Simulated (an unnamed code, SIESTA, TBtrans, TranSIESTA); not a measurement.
## two Cu(100) faces with their outer planes 4.4 Å apart: electron transport

Which level of theory is enough for the transmission of two Cu(100) faces with their outer planes 4.4 Å apart? The current runs along the third cell vector; the first and last atoms are layers of the leads.

Calculated with SIESTA 5.4.2, TranSIESTA 5.4.2, TBtrans 5.4.2 and the unnamed code; PBE, numerical atomic orbitals (DZP), PseudoDojo norm-conserving files converted to PSML; other levels are named step by step, in the first sound run; inputs show where later runs differ.

In doubt: a PseudoDojo file used here is known to give poor structures and forces, which bears on pressures, cells, forces and phonons.

## 1. Starting point

The cell holds 12 atoms: 12 Cu. Its edges and angles: a = 2.574 Å, b = 2.574 Å, c = 24.420 Å, α = 90.0°, β = 90.0°, γ = 90.0°. Regions: left electrode layer, 4 atoms (4 Cu); scattering region, 4 atoms (4 Cu); right electrode layer, 4 atoms (4 Cu). The structure's axis is c.

Coordinates:

```cif
data_structure
_symmetry_space_group_name_H-M 'P 1'
_symmetry_Int_Tables_number 1
_cell_length_a 2.5739
_cell_length_b 2.5739
_cell_length_c 24.4200
_cell_angle_alpha 90.000
_cell_angle_beta 90.000
_cell_angle_gamma 90.000
_cell_volume 161.78
loop_
_atom_site_label
_atom_site_type_symbol
_atom_site_fract_x
_atom_site_fract_y
_atom_site_fract_z
_atom_site_occupancy
Cu1 Cu 0.00000 0.00000 0.03726 1
Cu2 Cu 0.50000 0.50000 0.11179 1
Cu3 Cu 0.00000 0.00000 0.18632 1
Cu4 Cu 0.50000 0.50000 0.26085 1
Cu5 Cu 0.00000 0.00000 0.33538 1
Cu6 Cu 0.50000 0.50000 0.40991 1
Cu7 Cu 0.00000 0.00000 0.59009 1
Cu8 Cu 0.50000 0.50000 0.66462 1
Cu9 Cu 0.00000 0.00000 0.73915 1
Cu10 Cu 0.50000 0.50000 0.81368 1
Cu11 Cu 0.00000 0.00000 0.88821 1
Cu12 Cu 0.50000 0.50000 0.96274 1
```

## 2. One principal layer of the lead

First the electrode alone: a periodic run of one principal layer, saved for the self-energies. Its Fermi level is the reference for all that follows.

ELEC.fdf reads:

```
SystemLabel ELEC
NumberOfAtoms 4
NumberOfSpecies 1
%block ChemicalSpeciesLabel
  1 29 Cu
%endblock ChemicalSpeciesLabel
LatticeConstant 1.0 Ang
%block LatticeVectors
  2.573869 0.000000 0.000000
  0.000000 2.573869 0.000000
  0.000000 0.000000 7.280000
%endblock LatticeVectors
AtomicCoordinatesFormat Ang
%block AtomicCoordinatesAndAtomicSpecies
  0.000000 0.000000 0.910000 1
  1.286934 1.286934 2.730000 1
  0.000000 0.000000 4.550000 1
  1.286934 1.286934 6.370000 1
%endblock AtomicCoordinatesAndAtomicSpecies
XC.Functional GGA
XC.Authors PBE
PAO.BasisSize DZP
PAO.EnergyShift 0.01 Ry
PAO.SplitNorm 0.15
Mesh.Cutoff 300 Ry
ElectronicTemperature 300 K
Spin non-polarized
MaxSCFIterations 200
SCF.MustConverge true
SCF.DM.Tolerance 0.0001
SCF.H.Tolerance 0.001 eV
SCF.Mixer.Method Pulay
SCF.Mixer.Weight 0.05
SCF.Mixer.History 10
WriteMullikenPop 1
%block kgrid.MonkhorstPack
  10 0 0 0.0
  0 10 0 0.0
  0 0 14 0.0
%endblock kgrid.MonkhorstPack
Diag.ParallelOverK true
TS.HS.Save true
TS.DE.Save true
```

The run is started by

```console
> OMP_NUM_THREADS=1 mpirun -n 4 siesta ELEC.fdf > dzp.lead.out
```

The program printed:

```text
[set-up: chosen lines alone; mixer, timer, moment and ruler lines and repeats of a warning are left out throughout]
                           *  WELCOME TO SIESTA  *
reinit: Reading from file ELEC.fdf
reinit: System Label: ELEC
Semicore shell(s) with  8 electrons included in the valence for Cu
%block PAO.Basis                 # Define Basis set
# WARNING: This information might be incomplete!
Cu                    5                    # Species label, number of l-shells
 n=3   0   1                         # n, l, Nzeta
   2.152
   1.000
 n=4   0   2                         # n, l, Nzeta
   6.292      4.520
   1.000      1.000
 n=3   1   1                         # n, l, Nzeta
   2.384
   1.000
 n=4   1   1                         # n, l, Nzeta
   6.292
   1.000
 n=3   2   2                         # n, l, Nzeta
   4.057      2.474
   1.000      1.000
%endblock PAO.Basis
siesta: System type = bulk
initatomlists: Number of atoms, orbitals, and projectors:      4    76    72
redata: Spin configuration                          = none
redata: Mesh Cutoff                                 =   300.0000 Ry
redata: Max. number of SCF Iter                     =      200
Total number of electrons:    76.000000
siesta: k-grid: Number of k-points = 760
Attempting to read DM from file... Failed...
InitMesh: MESH = 30 x 30 x 80 = 72000
InitMesh: Mesh cutoff (required, used) =   300.000   333.748 Ry
[...]
iscf     Eharris(eV)        E_KS(eV)     FreeEng(eV)     dDmax    Ef(eV) dHmax(eV)
   scf:    1   -20458.985975   -20577.881684   -20577.889031  1.854233  3.746215 26.729476
   scf:    2   -20609.999254   -20594.457319   -20594.463731  0.359554  2.907721 22.420619
   scf:    3   -20644.184791   -20633.299508   -20633.303288  1.246289 -0.864593  0.222899
   scf:    4   -20633.321980   -20633.315168   -20633.318667  0.021478 -0.843654  0.258541
   scf:    5   -20633.312623   -20633.315397   -20633.318453  0.063152 -1.021908  0.202466
   scf:    6   -20633.315835   -20633.317989   -20633.321315  0.023539 -1.014779  0.039898
   scf:    7   -20633.319214   -20633.318678   -20633.321918  0.012636 -1.051118  0.033907
   scf:    8   -20633.318837   -20633.318789   -20633.322004  0.001170 -1.045902  0.001634
mix: Pulay -- inversion failed, > SVD [rank/size] 4 / 7
   scf:    9   -20633.318787   -20633.318788   -20633.322004  0.000047 -1.046110  0.000215
SCF Convergence by DM+H criterion
max |DM_out - DM_in|         :     0.0000472972
max |H_out - H_in|      (eV) :     0.0002151429
SCF cycle converged after 9 iterations
[...]
siesta: E_KS(eV) =           -20633.3188
[...]
Max    0.000013    constrained
[...]
siesta: Final energy (eV):
siesta:  Band Struct. =   -2792.909700
siesta:       Kinetic =    9460.147898
siesta:       Hartree =    6201.588269
siesta:         Edftu =       0.000000
siesta:       Eso     =       0.000000
siesta:    Ext. field =       0.000000
siesta:         Exch. =   -2409.181271
siesta:         Corr. =    -127.742718
siesta:     Bulk bias =       0.000000
siesta:   Exch.-corr. =   -2536.923989
siesta:  Ion-electron =  -22032.930295
siesta:       Ion-ion =  -11725.200672
siesta:       Ekinion =       0.000000
siesta: D3 dispersion =       0.000000
siesta:         Total =  -20633.318788
siesta:         Fermi =      -1.046110
[...]
WARNING: BASIS_ENTHALPY and BASIS_HARRIS_ENTHALPY files are deprecated. They will be removed in future releases.
[...]
Mulliken Atomic Populations:
Atom #   charge [q] valence [e]  Species
     1    -0.000001   19.000001  Cu
     2     0.000001   18.999999  Cu
     3    -0.000001   19.000001  Cu
     4     0.000001   18.999999  Cu
--------------------
 Total     0.000000
[...]
Job completed
Job completed
```

Elapsed: 9.7 s, on 4 MPI ranks of Arm Neoverse V2, shared host; peak memory 0.65 GiB.

This step gave:

| Item | Value |
| --- | --- |
| free energy | -20633.3220 eV |
| Fermi energy | -1.046 eV |
| orbitals | 76 |
| largest coupling past the next principal layer | 0 eV |

SIESTA lists orbital radii in bohr. The longest on the lead's atoms, 6.29 bohr, is 3.33 Å, so two such orbitals overlap up to 6.66 Å; the nearest atoms of layers two apart are 9.28 Å apart. The projectors of the pseudopotentials let the Hamiltonian reach a little farther than the overlap.

The open system couples each principal layer to its neighbours alone. The stored Hamiltonian has no element past the next layer.

## 3. Self-consistent junction, 0 V, case PBE, DZP

This step: PBE, numerical atomic orbitals (DZP), PseudoDojo norm-conserving files converted to PSML; open system by non-equilibrium Green functions (TranSIESTA 5.4.2).

The scattering region is made self-consistent with the leads attached; the density comes from a contour in the complex plane, and the charge is free to flow in or out.

DEV.fdf reads:

```
SystemLabel DEV
NumberOfAtoms 12
NumberOfSpecies 1
%block ChemicalSpeciesLabel
  1 29 Cu
%endblock ChemicalSpeciesLabel
LatticeConstant 1.0 Ang
%block LatticeVectors
  2.573869 0.000000 0.000000
  0.000000 2.573869 0.000000
  0.000000 0.000000 24.420000
%endblock LatticeVectors
AtomicCoordinatesFormat Ang
%block AtomicCoordinatesAndAtomicSpecies
  0.000000 0.000000 0.910000 1
  1.286934 1.286934 2.730000 1
  0.000000 0.000000 4.550000 1
  1.286934 1.286934 6.370000 1
  0.000000 0.000000 8.190000 1
  1.286934 1.286934 10.010000 1
  0.000000 0.000000 14.410000 1
  1.286934 1.286934 16.230000 1
  0.000000 0.000000 18.050000 1
  1.286934 1.286934 19.870000 1
  0.000000 0.000000 21.690000 1
  1.286934 1.286934 23.510000 1
%endblock AtomicCoordinatesAndAtomicSpecies
XC.Functional GGA
XC.Authors PBE
PAO.BasisSize DZP
PAO.EnergyShift 0.01 Ry
PAO.SplitNorm 0.15
Mesh.Cutoff 300 Ry
ElectronicTemperature 300 K
Spin non-polarized
MaxSCFIterations 200
SCF.MustConverge true
SCF.DM.Tolerance 0.002
SCF.H.Tolerance 0.03 eV
TS.SCF.DM.Tolerance 0.0001
TS.SCF.H.Tolerance 2.205e-04 Ry
SCF.Mixer.Method Pulay
SCF.Mixer.Weight 0.05
SCF.Mixer.History 10
WriteMullikenPop 1
%block kgrid.MonkhorstPack
  10 0 0 0.0
  0 10 0 0.0
  0 0 2 0.0
%endblock kgrid.MonkhorstPack
%block TS.Elecs
  Left
  Right
%endblock TS.Elecs
%block TS.Elec.Left
  HS ELEC.TSHS
  DM-init bulk
  chemical-potential Left
  semi-inf-direction -A3
  electrode-position 1
  bulk true
  Eta 0.0001 eV
  Out-of-core false
  tbt.Out-of-core false
%endblock TS.Elec.Left
%block TS.Elec.Right
  HS ELEC.TSHS
  DM-init bulk
  chemical-potential Right
  semi-inf-direction +A3
  electrode-position end -1
  bulk true
  Eta 0.0001 eV
  Out-of-core false
  tbt.Out-of-core false
%endblock TS.Elec.Right
%block TS.ChemPots
  Left
  Right
%endblock TS.ChemPots
%block TS.ChemPot.Left
  mu V/2
  contour.eq
    begin
      C-Left
      T-Left
    end
%endblock TS.ChemPot.Left
%block TS.Contour.C-Left
  part circle
  from -130.0 eV + V/2 to -10 kT + V/2
  points 40
  method g-legendre
%endblock TS.Contour.C-Left
%block TS.Contour.T-Left
  part tail
  from prev to inf
  points 10
  method g-fermi
%endblock TS.Contour.T-Left
%block TS.ChemPot.Right
  mu -V/2
  contour.eq
    begin
      C-Right
      T-Right
    end
%endblock TS.ChemPot.Right
%block TS.Contour.C-Right
  part circle
  from -130.0 eV - V/2 to -10 kT - V/2
  points 40
  method g-legendre
%endblock TS.Contour.C-Right
%block TS.Contour.T-Right
  part tail
  from prev to inf
  points 10
  method g-fermi
%endblock TS.Contour.T-Right
TS.Elecs.Neglect.Principal true
TS.Contours.Eq.Pole 2.5 eV
%block TS.Contours.nEq
  neq
%endblock TS.Contours.nEq
%block TS.Contour.nEq.neq
  part line
  from -|V|/2 - 5 kT to |V|/2 + 5 kT
  delta 0.02 eV
  method mid-rule
%endblock TS.Contour.nEq.neq
Diag.ParallelOverK true
SaveElectrostaticPotential true
DM.UseSaveDM true
SolutionMethod transiesta
TS.Voltage 0 eV
TS.SCF.dQ.Converge false
TS.Contours.nEq.Eta 0.005 eV
```

The run is started by

```console
> OMP_NUM_THREADS=1 mpirun -n 4 siesta DEV.fdf > dzp.scf0.out
```

The program printed:

```text
[set-up: chosen lines alone; mixer, timer, moment and ruler lines and repeats of a warning are left out throughout]
                           *  WELCOME TO SIESTA  *
reinit: Reading from file DEV.fdf
reinit: System Label: DEV
Semicore shell(s) with  8 electrons included in the valence for Cu
# WARNING: This information might be incomplete!
siesta: System type = bulk
initatomlists: Number of atoms, orbitals, and projectors:     12   228   216
redata: Spin configuration                          = none
redata: Mesh Cutoff                                 =   300.0000 Ry
redata: Max. number of SCF Iter                     =      200
Total number of electrons:   228.000000
siesta: k-grid: Number of k-points = 116
Electrode: Left has very few k-points in the semi-infinite direction, at least 20 is recommended.
ts: Voltage                                         =    0.0000 Volts
ts: Electronic temperature                          =  300.000000 K
ts: Solution method                                 =    BTD
ts:           >> Electrodes <<
ts: >> Left
ts:   Semi-infinite direction for electrode         = negative wrt. E3
ts:   Chemical shift                                =    0.000000 eV
ts:   Electronic temperature                        =  300.000000 K
ts:   Bulk H, S in electrode region                 =    T
ts: >> Right
ts:   Semi-infinite direction for electrode         = positive wrt. E3
ts:   Chemical shift                                =    0.000000 eV
ts:   Electronic temperature                        =  300.000000 K
ts:   Bulk H, S in electrode region                 =    T
ts:            >> Residual contour <<
ts:    Number of poles                              =   16
ts:          >> Equilibrium contour <<
 Left principal cell is perfect!
 Right principal cell is perfect!
Attempting to read DM, EDM from TSDE file... Failed...
Attempting to read DM from file... Failed...
transiesta: Initialization run using siesta
InitMesh: MESH = 30 x 30 x 256 = 230400
InitMesh: Mesh cutoff (required, used) =   300.000   303.732 Ry
[...]
iscf     Eharris(eV)        E_KS(eV)     FreeEng(eV)     dDmax    Ef(eV) dHmax(eV)
   scf:    1   -61074.525633   -61633.089856   -61633.108852  3.145223  3.565918101.481304
   scf:    2   -54950.248665   -59686.348808   -59686.369056  1.848227  6.299027717.972004
   scf:    3   -62470.074024   -61537.835523   -61537.883290  1.085257  3.359246260.060455
   scf:    4   -61601.931277   -61571.675950   -61571.723563  0.155212  3.006272245.965236
   scf:    5   -61213.457304   -61732.171649   -61732.192982  1.381611 -1.841183170.672650
   scf:    6   -61583.442382   -61661.508406   -61661.530371  0.096973 -2.058271206.760322
   scf:    7   -61611.704575   -61636.922008   -61636.946438  0.013752 -2.038687217.167809
   scf:    8   -61966.160652   -61879.843848   -61879.853469  0.370706 -2.313239 58.589497
   scf:    9   -61861.731336   -61887.123923   -61887.133636  0.070633 -1.339975 32.055913
   scf:   10   -61886.532091   -61886.830819   -61886.840481  0.001302 -1.320876 32.709903
   scf:   11   -61879.993195   -61883.767322   -61883.776679  0.024237 -1.176661 40.735327
   scf:   12   -61872.316755   -61878.534430   -61878.545684  0.031673 -0.994001 50.053482
   scf:   13   -61804.538282   -61852.047286   -61852.056852  0.223772  0.419061 97.411809
   scf:   14   -61866.144877   -61859.728838   -61859.738270  0.047398  0.017952 89.484276
   scf:   15   -61910.867325   -61893.418721   -61893.431033  0.137699 -1.484427 29.457895
   scf:   16   -61891.315105   -61892.416841   -61892.428687  0.012507 -1.407089 33.301536
   scf:   17   -61898.926878   -61897.802378   -61897.813369  0.066884 -1.669480  6.945600
   scf:   18   -61892.473526   -61896.481731   -61896.490727  0.013797 -2.092519 20.947930
   scf:   19   -61894.707394   -61895.635222   -61895.644157  0.003952 -2.110220 25.090790
   scf:   20   -61897.959351   -61898.257156   -61898.266853  0.019146 -1.987705  1.546905
   scf:   21   -61892.971936   -61896.575643   -61896.584441  0.015453 -2.088565 20.367618
   scf:   22   -61897.915353   -61898.285146   -61898.294553  0.017074 -1.942697  2.264683
   scf:   23   -61898.020037   -61898.175973   -61898.185520  0.004967 -1.903002  5.598254
   scf:   24   -61898.351118   -61898.292769   -61898.302214  0.004833 -1.952200  1.817562
[... further lines left out ...]
ts-q:    75.722    75.651     0.282    75.651     0.276 -0.699E-01
ts-scf:    6   -73548.927498   -73549.739796   -73549.739796  0.015022 -2.018409  1.972559
ts-q:    75.739    75.651     0.300    75.651     0.300 -0.916E-02
ts-scf:    7   -73551.230591   -73550.470092   -73550.470092  0.008212 -2.018409  0.212725
ts-q:    75.759    75.651     0.322    75.651     0.325  0.568E-01
ts-scf:    8   -73552.532270   -73551.517827   -73551.517827  0.007709 -2.018409  1.653708
ts-q:    75.708    75.651     0.272    75.651     0.264 -0.105E+00
ts-scf:    9   -73547.368217   -73549.681391   -73549.681391  0.021656 -2.018409  2.962406
ts-q:    75.744    75.651     0.312    75.651     0.314  0.212E-01
ts-scf:   10   -73552.555506   -73551.131748   -73551.131748  0.016968 -2.018409  0.619088
ts-q:    75.743    75.651     0.307    75.651     0.308  0.903E-02
ts-scf:   11   -73550.777537   -73550.958192   -73550.958192  0.002462 -2.018409  0.301342
ts-q:    75.741    75.651     0.305    75.651     0.305  0.227E-02
ts-scf:   12   -73550.717044   -73550.839789   -73550.839789  0.000836 -2.018409  0.111538
ts-q:    75.740    75.651     0.303    75.651     0.303 -0.298E-02
ts-scf:   13   -73550.752674   -73550.798092   -73550.798092  0.000806 -2.018409  0.045657
ts-q:    75.740    75.651     0.304    75.651     0.303 -0.229E-02
ts-scf:   14   -73550.819596   -73550.808615   -73550.808615  0.000163 -2.018409  0.023524
ts-q:    75.740    75.651     0.304    75.651     0.304 -0.157E-02
ts-scf:   15   -73550.822563   -73550.815348   -73550.815348  0.000146 -2.018409  0.002055
ts-q:    75.740    75.651     0.304    75.651     0.304 -0.140E-02
ts-scf:   16   -73550.819714   -73550.817476   -73550.817476  0.000038 -2.018409  0.003313
ts-q:    75.740    75.651     0.304    75.651     0.304 -0.153E-02
ts-scf:   17   -73550.814093   -73550.815827   -73550.815827  0.000035 -2.018409  0.000844
SCF Convergence by DM+H criterion
max |DM_out - DM_in|         :     0.0000354293
max |H_out - H_in|      (eV) :     0.0008436258
     Q(TS) - Q(dev)          :    -0.0015307432
SCF cycle converged after 17 iterations
[...]
siesta: E_KS(eV) =           -61898.2863
[...]
Max    0.321909    constrained
[...]
Max    0.175716    constrained
[...]
transiesta: Charge distribution, target =    228.00000
Total charge                  [Q]  :    227.99847
Device                        [D]  :     75.73984
Left                          [E1] :    75.65103
Left                 / device [C1] :     0.30380
Right                         [E2] :    75.65103
Right                / device [C2] :     0.30380
Other                         [O]  :      0.34897
Excess charge                [dQ]  : -1.53074E-03
[...]
siesta: Final energy (eV):
siesta:  Band Struct. =   -8582.949849
siesta:       Kinetic =   28391.681741
siesta:       Hartree =   35120.443769
siesta:         Edftu =       0.000000
siesta:       Eso     =       0.000000
siesta:    Ext. field =       0.000000
siesta:         Exch. =   -7227.742800
siesta:         Corr. =    -382.365835
siesta:     Bulk bias =       0.000000
siesta:   Exch.-corr. =   -7610.108635
siesta:  Ion-electron =  -99346.724993
siesta:       Ion-ion =  -18453.578179
siesta:       Ekinion =       0.000000
siesta: D3 dispersion =       0.000000
siesta:         Total =  -61898.286297
ts:         E-dN  =       0.000000
ts:     Band Stru =   -2843.316331
ts:       Kinetic =    9475.368667
ts:      Ion-elec =  -92082.941450
ts:         Total =  -73550.815827
siesta:         Fermi =      -2.018409
siesta: Atomic forces (eV/Ang):
siesta:      1   -0.000000   -0.000000    0.002231
siesta:      2    0.000001    0.000001    0.007280
siesta:      3   -0.000000   -0.000000    0.005502
siesta:      4    0.000001    0.000001    0.321909
siesta:      5   -0.000001   -0.000001    0.043488
siesta:      6    0.000004    0.000004   -0.175716
siesta:      7   -0.000000   -0.000000    0.175678
siesta:      8    0.000001    0.000001   -0.043571
siesta:      9   -0.000001   -0.000001   -0.321843
siesta:     10    0.000001    0.000001   -0.005483
siesta:     11   -0.000000   -0.000000   -0.007262
siesta:     12    0.000000    0.000000   -0.002213
siesta: ----------------------------------------
siesta:    Tot    0.000006    0.000006   -0.000001
[...]
WARNING: BASIS_ENTHALPY and BASIS_HARRIS_ENTHALPY files are deprecated. They will be removed in future releases.
[...]
Mulliken Atomic Populations:
Atom #   charge [q] valence [e]  Species
     1    -0.000001   19.000001  Cu
     2    -0.000006   19.000006  Cu
     3    -0.000595   19.000595  Cu
     4     0.023185   18.976815  Cu
     5    -0.202099   19.202099  Cu
     6     0.180278   18.819722  Cu
     7     0.180278   18.819722  Cu
     8    -0.202095   19.202095  Cu
     9     0.023185   18.976815  Cu
    10    -0.000592   19.000592  Cu
    11    -0.000008   19.000008  Cu
    12     0.000001   18.999999  Cu
--------------------
 Total     0.001531
[...]
Job completed
Job completed
```

Run time: 4.8 min. Hardware: 4 MPI ranks; peak memory 0.78 GiB.

Numbers from this step:

```
orbitals                         : 228
excess charge of the open region : -0.00153 e
```

The open region is not held to a fixed charge; it ends 0.0015 electron under neutrality, which is small.

(Part 1 of 4 ends here.)

[Logs are printed without paths, hosts, clocks, repeated set-up lines and the standing remarks that a program may print on its own settings, such as how far it seeks lower states.]

[Hosts, paths, dates, database ids (printed as entryN), source tags and the programs' standing remarks are cut or masked in the printed files.]

[The hand estimate by Mott's formula is printed only where it lies within 25 % of the full integral.]
